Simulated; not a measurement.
# Calculated records

```cif
data_k3sc
_symmetry_space_group_name_H-M 'Fm-3m'
_symmetry_Int_Tables_number 225
_cell_length_a 9.6012
_cell_length_b 9.6012
_cell_length_c 9.6012
_cell_angle_alpha 90.000
_cell_angle_beta 90.000
_cell_angle_gamma 90.000
_cell_volume 885.07
loop_
_atom_site_label
_atom_site_type_symbol
_atom_site_symmetry_multiplicity
_atom_site_Wyckoff_symbol
_atom_site_fract_x
_atom_site_fract_y
_atom_site_fract_z
_atom_site_occupancy
Sc1 Sc 4 a 0.00000 0.00000 0.00000 1
K1 K 4 b 0.50000 0.00000 0.00000 1
K2 K 8 c 0.25000 0.25000 0.75000 1
_calc_subject 'K3Sc: relaxing a made-up structure'
_calc_method 'DFT, r2SCAN, plane-wave PAW, files of the set soft_1, scalar-relativistic, no spin, cell and ions relaxed at zero pressure; PAW set soft_1 (and 1 further level or step)'
_calc_program 'unnamed code'
_calc_settings_of_one_run 'cutoff 500 eV, 6×6×6 k-mesh, smearing width 0.05 eV, PAW set soft 1'
_calc_cost '2 runs, 29 s in all on 4 threads of Arm Neoverse V1, shared host (the runs of this entry)'
_calc_notes 'Bands cross the Fermi level, so it is a metal or semimetal at this level.'
_calc_space_group_relaxed 'Fm-3m'
_calc_conventional_cell 'a = 9.601, b = 9.601, c = 9.601 Å; α = 90.0°, β = 90.0°, γ = 90.0°'
_calc_volume_per_atom '55.32 Å³ (guess 39.34)'
```

[Logs are printed without paths, hosts, clocks, repeated set-up lines and the standing remarks that a program may print on its own settings, such as how far it seeks lower states.]

[Hosts, paths, dates, database ids (printed as entryN), source tags and the programs' standing remarks are cut or masked in the printed files.]
